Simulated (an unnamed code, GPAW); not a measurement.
**STM contrast on 1T-VBrI bilayer, AA**

Wanted: filled- and empty-state images of 1T-VBrI bilayer, AA, with its work function.

Calculated with GPAW 26.7.0 and the unnamed code; unnamed-code plane waves; layer without images along its normal, relaxation of atoms and in-plane cell, with D3(BJ) dispersion, in the first sound run; inputs show where later runs differ.

This is a report of a sequence of runs, with most program output left out.

## (1) The structure

The cell holds 6 atoms: 2 I, 2 V and 2 Br. Cell: a = 3.908 Å, b = 3.908 Å, c = 27.646 Å, α = 90.0°, β = 90.0°, γ = 120.0°. Regions: layer 1: 1T-VBrI, 3 atoms (1 I, 1 V and 1 Br); layer 2: 1T-VBrI, 3 atoms (1 I, 1 V and 1 Br). Vacuum lies along c.

Coordinates:

```cif
data_structure
_symmetry_space_group_name_H-M 'P 1'
_symmetry_Int_Tables_number 1
_cell_length_a 3.9077
_cell_length_b 3.9077
_cell_length_c 27.6458
_cell_angle_alpha 90.000
_cell_angle_beta 90.000
_cell_angle_gamma 120.000
_cell_volume 365.59
loop_
_atom_site_label
_atom_site_type_symbol
_atom_site_fract_x
_atom_site_fract_y
_atom_site_fract_z
_atom_site_occupancy
I1 I 0.66667 0.33333 0.32555 1
V2 V 0.00000 0.00000 0.38933 1
Br3 Br 0.33333 0.66667 0.44122 1
I4 I 0.66667 0.33333 0.55878 1
V5 V 0.00000 0.00000 0.62257 1
Br6 Br 0.33333 0.66667 0.67445 1
```

## (2) Relaxation

The atoms are relaxed first, since the surface dipole, and with it the work function, follows the positions of the outer layers.

input.yaml

```yaml
crystal:
  lattice:
    - [3.9076655, 0.0, 0.0]
    - [-1.95383275, 3.3841375925, 0.0]
    - [0.0, 0.0, 27.6457621734]
  atoms:
    - { symbol: I, position: [0.6666666667, 0.3333333333, 0.3255471831] }
    - { symbol: V, position: [0.0, 0.0, 0.3893337822], spin: 1.0 }
    - { symbol: Br, position: [0.3333333333, 0.6666666667, 0.4412206475] }
    - { symbol: I, position: [0.6666666667, 0.3333333333, 0.5587793525] }
    - { symbol: V, position: [0.0, 0.0, 0.6225659516], spin: -1.0 }
    - { symbol: Br, position: [0.3333333333, 0.6666666667, 0.6744528169] }
  periodic: [true, true, false]
magnetization:
  spin_polarized: true
kpoints:
  mp_grid: { grid: [9, 9, 1] }
hamiltonian:
  xc: pbe
  dispersion: d3bj
scf:
  occupations: { method: fermi_dirac, width: 0.05 }
relax:
  f_tol: 0.01
  max_steps: 90
  cell: {}
```

Command:

```console
dft run input.yaml --threads 4 --pin off --max-ram 8192MiB --backend cpu --events-out ev --progress --plain --runs-dir out
```

The job ended after 68 s (4 threads of Intel Xeon Platinum 8488C (Sapphire Rapids), shared host; peak memory 1.4 GiB; 4.3 min of CPU time).

The steps of the relaxation:

| step | energy less that of the first step (eV) | largest force component (eV/Å) | volume (Å³) |
| --- | --- | --- | --- |
| 1 | 0.0000 | 0.5923 | 569.85 |
| 2 | -0.0183 | 0.5247 | 577.64 |
| 3 | -0.0812 | 0.1078 | 572.99 |
| 4 | -0.0822 | 0.0595 | 572.94 |
| 5 | -0.0826 | 0.0012 | 572.99 |
| 6* | -0.0827 | 0.0010 | 572.99 |

Relaxation steps marked * repeat the geometry before them on a plane-wave basis chosen anew for their cell, so energy and pressure can jump there.

The run keeps the 6 symmetry operations that it works with, so distortions that break them were not tested.

| cell as run | before | after | change |
| --- | --- | --- | --- |
| a (Å) | 3.908 | 3.918 | +0.3 % |
| b (Å) | 3.908 | 3.918 | +0.3 % |

The atoms that moved most (Å, along periodic axes as changes of fractional coordinates times the final cell, across vacuum about the mean position):

| atom | dx | dy | dz | length |
| --- | --- | --- | --- | --- |
| I1 | 0.000 | 0.000 | 0.170 | 0.170 |
| Br6 | 0.000 | 0.000 | -0.139 | 0.139 |
| V5 | 0.000 | 0.000 | -0.106 | 0.106 |
| V2 | 0.000 | 0.000 | 0.048 | 0.048 |
| I4 | 0.000 | 0.000 | 0.027 | 0.027 |

The relaxed structure:

```xyz
6
Lattice="3.9184 0.0000 0.0000 -1.9592 3.3935 0.0000 0.0000 0.0000 43.0915" Properties=species:S:1:pos:R:3
I     1.9592    1.1312    9.1698
V     0.0000    0.0000   10.8117
Br    0.0000    2.2623   12.1975
I     1.9592    1.1312   15.4746
V     0.0000    0.0000   17.1055
Br    0.0000    2.2623   18.5072
```

This step gave:

```
free energy            : -26422.5514 eV
gap by band count      : 0.8740 eV
absolute magnetization : 6.359 μB
site moments           : -0.03125, 2.544, -0.01361, 0.03084, -2.550, 0.01411 μB
symmetry operations    : 6
```

Site moment by atom:

| atom | site moment (μB) |
| --- | --- |
| I1 | -0.03 |
| V2 | 2.54 |
| Br3 | -0.01 |
| I4 | 0.03 |
| V5 | -2.55 |
| Br6 | 0.01 |

The relaxation lowered the energy of the cell by 0.0827 eV.

## (3) The slab's potential

The work function is the vacuum plateau of the electrostatic potential less the Fermi level; a dipole layer lets the two faces have plateaus of their own.

This step: GPAW, PAW setups; slab in vacuum (GPAW 26.7.0).

The cell differs from the one that the last finished run ended in (c 43.092 → 27.337 Å).

run.py

```python
import json
import numpy as np
from ase import Atoms
from ase.dft.stm import STM
from gpaw import GPAW, PW

slab = Atoms(
    ['I', 'V', 'Br', 'I', 'V', 'Br'],
    positions=[
        [1.95921, 1.13115, 9.00000],
        [-0.00000, 0.00000, 10.64193],
        [-0.00000, 2.26230, 12.02773],
        [1.95921, 1.13115, 15.30480],
        [0.00000, -0.00000, 16.93570],
        [-0.00000, 2.26230, 18.33743]],
    cell=[[3.91842, -0.0, -0.0], [-1.95921, 3.39345, 0.0], [-0.0, 0.0, 27.3374]],
    pbc=[True, True, False],
    magmoms=[0.0, 1.0, 0.0, 0.0, -1.0, 0.0])

slab.calc = GPAW(mode=PW(400), xc='PBE', kpts={'size': (9, 9, 1), 'gamma': True},
                 occupations={'name': 'fermi-dirac', 'width': 0.05}, nbands='140%',
                 convergence={'density': 1e-05}, maxiter=200,
                 poissonsolver={'dipolelayer': 'xy'},
                 symmetry={'tolerance': 1e-3}, txt='slab.txt')
result = {}
energy = slab.get_potential_energy()
fermi = slab.calc.get_fermi_level()
v = slab.calc.get_electrostatic_potential().mean((0, 1)) - fermi
n = slab.calc.get_pseudo_density().mean((0, 1))
L = slab.cell[2, 2]
z = np.arange(len(v)) * L / len(v)
low, high = slab.positions[:, 2].min(), slab.positions[:, 2].max()
below, above = np.interp([low - 6.8, high + 6.8], z, v)
slopes = [np.interp(x, z, np.gradient(v, z)) for x in (low - 6.8, high + 6.8)]
eps = np.array([[slab.calc.get_eigenvalues(k, s) for k in range(len(slab.calc.get_ibz_k_points()))]
                for s in range(slab.calc.get_number_of_spins())]) - fermi
top, bottom = eps[eps < 0].max(), eps[eps > 0].min()
dipole = slab.get_dipole_moment()[2]
print(f'energy {energy:.4f} eV, Fermi level {fermi:.4f} eV, dipole {dipole:.5f} e A')
print(f'potential 6.8 A off the faces, from the Fermi level: lower {below:.4f} eV, upper {above:.4f} eV')
print(f'slope of the potential there: lower {slopes[0]:.5f}, upper {slopes[1]:.5f} eV/A')
print(f'nearest levels on the mesh: {top:.4f} and {bottom:.4f} eV')
print('magnetic moment', round(slab.get_magnetic_moment(), 3))
result.update(energy=energy, fermi=fermi, dipole=dipole, below=below, above=above, slopes=slopes, edges=[top, bottom],
              z=z.tolist(), v=v.tolist(), n=n.tolist(), positions=slab.positions.tolist(),
              forces=slab.get_forces(apply_constraint=False).tolist(), moments=slab.get_magnetic_moments().tolist())

# Images need the states of the whole zone, up to time reversal
slab.calc = slab.calc.fixed_density(symmetry={'point_group': False}, txt='states.txt',
                                    convergence={'bands': 'CBM+1.8'})
stm = STM(slab)
result['stm'] = []
for bias in [-2.0, -1.0, 1.5]:
    height = high + 3.5
    current = stm.get_averaged_current(bias, height)
    x, y, h = stm.scan(bias, current)
    i, f = divmod(height / L * stm.ldos.shape[2], 1)
    I = abs((1 - f) * stm.ldos[:, :, int(i)] + f * stm.ldos[:, :, int(i) + 1])
    print(f'bias {bias} V: mean current at 3.5 A {current:.4e}, corrugation {np.ptp(h):.4f} A')
    result['stm'].append(dict(bias=bias, current=current, h=(h - high).tolist(), I=I.tolist()))
json.dump(result, open('result.json', 'w'))
```

Command:

```console
OMP_NUM_THREADS=1 OPENBLAS_NUM_THREADS=1 python run.py
```

This step gave:

```yaml
dipole_along_the_normal: -0.05462 e·Å
levels_nearest_the_fermi_level_on_the_mesh: -0.4526, 0.4185 eV from the Fermi level
upper_work_function: 4.207 eV
lower_work_function: 3.461 eV
site_moments: -0.03501, 2.520, -0.01992, 0.03502, -2.521, 0.02010 μB
corrugation_minus_2: 0.4599 Å
corrugation_minus_1: 0.4297 Å
corrugation_1p5: 0.1722 Å
upper_ionisation_energy: 4.660 eV
sum_of_the_site_moments: 0 μB
```

The electrostatic potential energy of an electron (without an applied field's), less the Fermi level, planar mean oscillates, so the rows of the table below give means over windows of 1 Å about each position, cut where the curve ends. Its maxima inside the range that stand out by 2 % of the span (Å: eV): 9.9: -4.65, 11.3: -5.59, 13.6: 3.13, 16.2: -4.39, 17.6: -5.01. Its minima: 9.0: -18.3, 10.7: -9.65, 12.0: -13.0, 15.3: -18.0, 17.0: -9.24, 18.3: -12.5.

Electrostatic potential energy of an electron (without an applied field's), less the Fermi level, planar mean against z; means over each step:

| z (Å) | electrostatic potential energy of an electron (without an applied field's), less the Fermi level, planar mean (eV) |
| --- | --- |
| 0 | 3.60 |
| 1 | 3.46 |
| 2 | 3.46 |
| 3 | 3.46 |
| 4 | 3.46 |
| 5 | 3.46 |
| 6 | 3.45 |
| 7 | 3.23 |
| 8 | -0.656 |
| 9 | -14.5 |
| 10 | -6.42 |
| 11 | -7.54 |
| 12 | -10.1 |
| 13 | 0.879 |
| 14 | 1.91 |
| 15 | -11.6 |
| 16 | -7.78 |
| 17 | -7.64 |
| 18 | -8.87 |
| 19 | -2.12 |
| 20 | 3.87 |
| 21 | 4.19 |
| 22 | 4.21 |
| 23 | 4.21 |
| 24 | 4.21 |
| 25 | 4.21 |
| 26 | 4.21 |
| 27 | 4.16 |

The pseudo valence density, planar mean oscillates, so the rows of the table below give means over windows of 2.14 Å about each position, cut where the curve ends. Its maxima inside the range that stand out by 2 % of the span (Å: e/Å³): 8.5: 0.289, 9.6: 0.337, 10.7: 1.18, 14.7: 0.282, 15.8: 0.341, 16.9: 1.15. Its minima: 9.0: 0.145, 9.8: 0.305, 13.7: 0.0362, 15.4: 0.160, 16.2: 0.308.

The pseudo valence density, planar mean by z; means over each step:

| z (Å) | pseudo valence density, planar mean (e/Å³) |
| --- | --- |
| 3.21 | 0 |
| 5.35 | 2.3e-4 |
| 7.49 | 0.0815 |
| 9.63 | 0.423 |
| 11.77 | 0.418 |
| 13.91 | 0.122 |
| 16.05 | 0.469 |
| 18.19 | 0.365 |
| 20.33 | 0.0197 |
| 22.47 | 2.4e-5 |

Tip height over the top atom over a1 and a2. Sample bias -2 V, constant current at the mean current 3.5 Å over the top atom.

Values in Å, 12 rows by 16 columns, each cell a mean:
```
3.28 3.32 3.38 3.45 3.52 3.56 3.59 3.60 3.60 3.58 3.55 3.50 3.42 3.36 3.30 3.27
3.34 3.40 3.47 3.53 3.59 3.63 3.65 3.65 3.63 3.60 3.56 3.50 3.42 3.36 3.31 3.30
3.42 3.49 3.55 3.60 3.65 3.68 3.70 3.69 3.65 3.61 3.56 3.50 3.42 3.37 3.34 3.36
3.50 3.56 3.61 3.65 3.70 3.73 3.72 3.69 3.64 3.60 3.54 3.48 3.41 3.38 3.39 3.43
3.54 3.59 3.64 3.67 3.71 3.71 3.69 3.66 3.61 3.56 3.49 3.44 3.40 3.39 3.42 3.46
3.55 3.60 3.63 3.66 3.67 3.66 3.64 3.61 3.55 3.48 3.43 3.40 3.38 3.39 3.42 3.47
3.54 3.58 3.60 3.61 3.61 3.60 3.57 3.52 3.45 3.41 3.38 3.35 3.36 3.39 3.42 3.47
3.51 3.53 3.54 3.54 3.54 3.52 3.49 3.45 3.40 3.37 3.34 3.33 3.36 3.39 3.42 3.46
3.45 3.46 3.46 3.46 3.45 3.44 3.42 3.40 3.37 3.35 3.34 3.35 3.37 3.39 3.41 3.43
3.36 3.36 3.36 3.36 3.37 3.38 3.39 3.39 3.39 3.39 3.39 3.39 3.39 3.39 3.38 3.36
3.29 3.29 3.29 3.32 3.37 3.40 3.43 3.44 3.44 3.44 3.44 3.43 3.41 3.37 3.33 3.30
3.27 3.27 3.30 3.35 3.42 3.47 3.50 3.51 3.51 3.51 3.50 3.47 3.42 3.36 3.30 3.27
```
Columns: a1 from 0 to 0.95; rows upwards: a2 from 0 to 0.95.

Local density of states summed over the bias window over a1 and a2. Sample bias -2 V, constant height 3.5 Å over the top atom.

Ten even steps from '0' (0.48 × 1e-5 arbitrary) to '9' (1.36 × 1e-5 arbitrary):
```
00012234444443221000
00113455666554311000
01124567777654211000
12345678887654321000
12456899998654211001
23567999997653211011
34578999987543211112
34678999876432111112
34678998764322111122
34677877643221111122
34567765432211111122
34555554322110001122
33444433221100001122
22323222111100011112
12112111111100111111
11111111111111111111
00000001111111111000
00000011122222111000
00000112222222211000
00001123333333211000
```
Columns: a1 from 0 to 0.95; rows upwards: a2 from 0 to 0.95.

Tip height over the top atom over a1 and a2. Sample bias -1 V, constant current at the mean current 3.5 Å over the top atom.

Values in Å, 12 rows by 16 columns, each cell a mean:
```
3.30 3.34 3.39 3.45 3.52 3.56 3.59 3.60 3.59 3.58 3.55 3.50 3.43 3.37 3.32 3.29
3.36 3.41 3.47 3.53 3.59 3.62 3.64 3.64 3.63 3.60 3.56 3.51 3.43 3.38 3.33 3.32
3.43 3.49 3.55 3.60 3.64 3.67 3.69 3.68 3.64 3.60 3.56 3.50 3.43 3.38 3.36 3.37
3.50 3.56 3.61 3.65 3.69 3.72 3.71 3.68 3.63 3.59 3.54 3.48 3.42 3.39 3.40 3.43
3.54 3.59 3.63 3.66 3.70 3.70 3.68 3.65 3.60 3.55 3.49 3.44 3.40 3.40 3.42 3.46
3.54 3.60 3.63 3.65 3.66 3.65 3.63 3.60 3.54 3.48 3.43 3.40 3.38 3.40 3.42 3.46
3.54 3.58 3.60 3.60 3.60 3.59 3.57 3.52 3.45 3.41 3.38 3.36 3.36 3.39 3.42 3.46
3.51 3.53 3.54 3.54 3.54 3.52 3.49 3.45 3.40 3.37 3.34 3.33 3.36 3.39 3.42 3.46
3.46 3.46 3.46 3.46 3.46 3.44 3.42 3.40 3.38 3.36 3.34 3.35 3.38 3.40 3.42 3.44
3.37 3.37 3.38 3.38 3.39 3.39 3.40 3.40 3.39 3.39 3.39 3.40 3.40 3.39 3.39 3.38
3.31 3.31 3.32 3.34 3.38 3.41 3.43 3.44 3.43 3.43 3.44 3.43 3.41 3.39 3.35 3.32
3.29 3.29 3.32 3.37 3.43 3.47 3.50 3.51 3.51 3.51 3.50 3.47 3.43 3.38 3.32 3.30
```
Columns: a1 from 0 to 0.95; rows upwards: a2 from 0 to 0.95.

Local density of states summed over the bias window over a1 and a2. Sample bias -1 V, constant height 3.5 Å over the top atom.

Ten even steps from '0' (0.41 × 1e-5 arbitrary) to '9' (1.05 × 1e-5 arbitrary):
```
00012234444443221000
00113455666554311000
01134567777654311000
12345678887654321000
12456899998654211001
23567999997653211011
34578999987543210012
34678999876432110112
34678998764321111112
34677877643211101112
34566665432110000112
34555554321100000112
33444433211000000112
22333222111000001112
12112111110000001111
11111110001000100011
00000000111111110000
00000011111111111000
00000112222222211000
00001123333333211000
```
Columns: a1 from 0 to 0.95; rows upwards: a2 from 0 to 0.95.

Tip height over the top atom over a1 and a2. Sample bias 1.5 V, constant current at the mean current 3.5 Å over the top atom.

Ten even steps from '_' (3.42 Å) to '@' (3.59 Å):
```
____..::--==++****####****++==--::..____
__..::--==++**####%%####**++==--::..____
..::--==**####%%%%%%%%####**==--::..____
::--==**####%%@@@@@@%%####**==--::......
--==++####%%@@@@@@@@%%####++==--::....::
--++**##%%@@@@@@@@@@%%##**++--::::..::::
==**##%%@@@@@@@@@@@@%%##**==--::::::::--
++**##%%@@@@@@@@@@%%##**++--::::::::::--
++##%%%%@@@@@@@@%%%%##++==::::::::::::==
**####%%%%%%%%%%####**==--::::::::::--==
++**############**++==--::........::--==
++****######****++==--::..........::--==
==++++****++++==--::::............::::--
--==========----::::::..........::::::--
------------::::::::::........::::::::::
::::::::::::::::::::::......::::::::::::
..............::::::::::::::::::::......
________....::::::::------::::::::....__
________..::::----========----::::..____
______..::----==++++**++++==----::..____
```
Columns: a1 from 0 to 0.95; rows upwards: a2 from 0 to 0.95.

Local density of states summed over the bias window over a1 and a2. Sample bias 1.5 V, constant height 3.5 Å over the top atom.

Ten even steps from '_' (2.84 × 1e-5 arbitrary) to '@' (4.05 × 1e-5 arbitrary):
```
____....::--==++++****++++==--::....____
__....::--==++**######**++==--::....____
....::--==****########****==--::....____
..::--==****##%%%%%%##****==--::....__..
::--==****##%%@@@@%%##****==--::........
--==++**##%%@@@@@@%%##**++==--::......::
--++**##%%@@@@@@@@%%##**++--::........::
==++####%%@@@@@@%%####++==::::......::::
==**####%%%%%%%%####**==--::........::--
++**##############**++--::..........::--
==++************++==--::::........::::--
==++++******++++==--::::..........::::--
--============--::::......____......::::
--------------::::........__........::::
::::::::::::::........................::
........................................
......................::::..............
__________......::::::::::::::......____
________....::::::--------::::::....____
______....::----====++====----::....____
```
Columns: a1 from 0 to 0.95; rows upwards: a2 from 0 to 0.95.

Force by atom:

| atom | x (eV/Å) | y (eV/Å) | z (eV/Å) | size |
| --- | --- | --- | --- | --- |
| I1 | 0.000 | 0.000 | -0.145 | 0.145 |
| V2 | 0.000 | 0.000 | -0.022 | 0.022 |
| Br3 | 0.000 | 0.000 | 0.003 | 0.003 |
| I4 | 0.000 | 0.000 | -0.011 | 0.011 |
| V5 | 0.000 | 0.000 | 0.074 | 0.074 |
| Br6 | 0.000 | 0.000 | 0.102 | 0.102 |

The layer is gapped, so the Fermi level lies somewhere inside the gap, set by smearing and numerics, and these work functions are no property of the material; the band edges below the vacuum level are. The potential is flat to 3.6e-5 eV/Å where it is read, so the vacuum is wide enough. The geometry is the other program's minimum (found with a dispersion term); here the largest force on a free atom is 0.15 eV/Å.

## (4) A second plane-wave code

A second program with its own datasets checks the number independently.

This step: unnamed-code plane waves; slab in vacuum with a dipole correction (unnamed code).

input.yaml

```yaml
crystal:
  lattice:
    - [3.9184199948, 0.0, 0.0]
    - [-1.9592099974, 3.3934512582, 0.0]
    - [0.0, 0.0, 43.091524346]
  atoms:
    - { symbol: I, position: [0.6666666667, 0.3333333333, 0.2127977197] }
    - { symbol: V, position: [0.0, 0.0, 0.2509009857], spin: 1.0 }
    - { symbol: Br, position: [0.3333333333, 0.6666666667, 0.2830604737] }
    - { symbol: I, position: [0.6666666667, 0.3333333333, 0.3591095918] }
    - { symbol: V, position: [0.0, 0.0, 0.3969570009], spin: -1.0 }
    - { symbol: Br, position: [0.3333333333, 0.6666666667, 0.4294860922] }
magnetization:
  spin_polarized: true
kpoints:
  mp_grid: { grid: [9, 9, 1] }
hamiltonian:
  xc: pbe
scf:
  occupations: { method: fermi_dirac, width: 0.05 }
efield:
  axis: 3
  dipole_correction: true
  ramp_width: 0.05
output:
  forces: true
  band_densities:
    - { e_range: [-2.0, 0] }
    - { e_range: [-1.0, 0] }
    - { e_range: [0, 1.5] }
  write_potential: true
  write_density: true
  volumetric_format: npy
  elf: true
```

Command:

```console
dft run input.yaml --threads 4 --pin off --max-ram 8192MiB --backend cpu --events-out ev --progress --plain --runs-dir out
```

Run time: 25 s. Hardware: 4 threads; peak memory 1.4 GiB.

Numbers from this step:

```yaml
free_energy: -26420.7758 eV
site_moments: -0.03126, 2.544, -0.01361, 0.03084, -2.550, 0.01411 μB
upper_work_function: 4.211 eV
lower_work_function: 3.467 eV
dipole_along_the_normal: -0.05466 e·Å
dipole_field: -0.01726 V/Å
vacuum_level_above: 3.992 eV
vacuum_level_below: 3.249 eV
corrugation_e_range_minus_2_0_3p5: 0.4512 Å
decay_e_range_minus_2_0: 1.218 Å⁻¹
apparent_barrier_e_range_minus_2_0: 5.656 eV, hbar² kappa² / 2m (holds the in-plane momentum too)
corrugation_e_range_minus_1_0_3p5: 0.4163 Å
decay_e_range_minus_1_0: 1.193 Å⁻¹
apparent_barrier_e_range_minus_1_0: 5.419 eV, hbar² kappa² / 2m (holds the in-plane momentum too)
corrugation_e_range_0_1p5_3p5: 0.1584 Å
decay_e_range_0_1p5: 1.045 Å⁻¹
```

The electrostatic potential energy of an electron (with the applied field's), less the Fermi level, planar mean by z:

| z (Å) | electrostatic potential energy of an electron (with the applied field's), less the Fermi level, planar mean (eV) |
| --- | --- |
| 0 | 3.47 |
| 2 | 3.47 |
| 4 | 3.47 |
| 6 | 3.46 |
| 8 | 1.55 |
| 10 | -5.18 |
| 12 | -10.00 |
| 14 | 2.88 |
| 16 | -4.69 |
| 18 | -7.26 |
| 20 | 3.83 |
| 22 | 4.21 |
| 24 | 4.21 |
| 26 | 4.21 |
| 28 | 4.21 |
| 30 | 4.21 |
| 32 | 4.21 |
| 34 | 4.21 |
| 36 | 3.63 |
| 38 | 3.47 |
| 40 | 3.47 |
| 42 | 3.47 |

The valence density, planar mean (density) oscillates, so the rows of the table below give means over windows of 1.58 Å about each position, cut where the curve ends. Its maxima inside the range that stand out by 2 % of the span (Å: e/Å³): 9.2: 1.24, 10.8: 1.06, 15.5: 1.24, 17.1: 1.06. Its minima: 10.1: 0.314, 13.8: 0.0353, 16.4: 0.323.

Valence density, planar mean against z; means over each step:

| z (Å) | density (e/Å³) | rho spin (e/Å³) |
| --- | --- | --- |
| 3.95 | 1.5e-6 | 4.2e-7 |
| 5.53 | 1.4e-4 | 1.3e-5 |
| 7.11 | 0.0144 | 1.3e-4 |
| 8.69 | 0.611 | 1.5e-4 |
| 10.27 | 0.647 | 0.103 |
| 11.85 | 0.400 | 0.0385 |
| 13.43 | 0.102 | 6.7e-4 |
| 15.01 | 0.620 | -3.0e-4 |
| 16.59 | 0.652 | -0.106 |
| 18.17 | 0.389 | -0.0356 |
| 19.75 | 0.0854 | -6.9e-4 |
| 21.33 | 7.6e-4 | -4.1e-5 |
| 22.91 | 6.0e-6 | -1.2e-6 |

[end of part 1 of 3]

[Logs are printed without paths, hosts, clocks, repeated set-up lines and the standing remarks that a program may print on its own settings, such as how far it seeks lower states.]

[Hosts, paths, dates, database ids (printed as entryN), source tags and the programs' standing remarks are cut or masked in the printed files.]
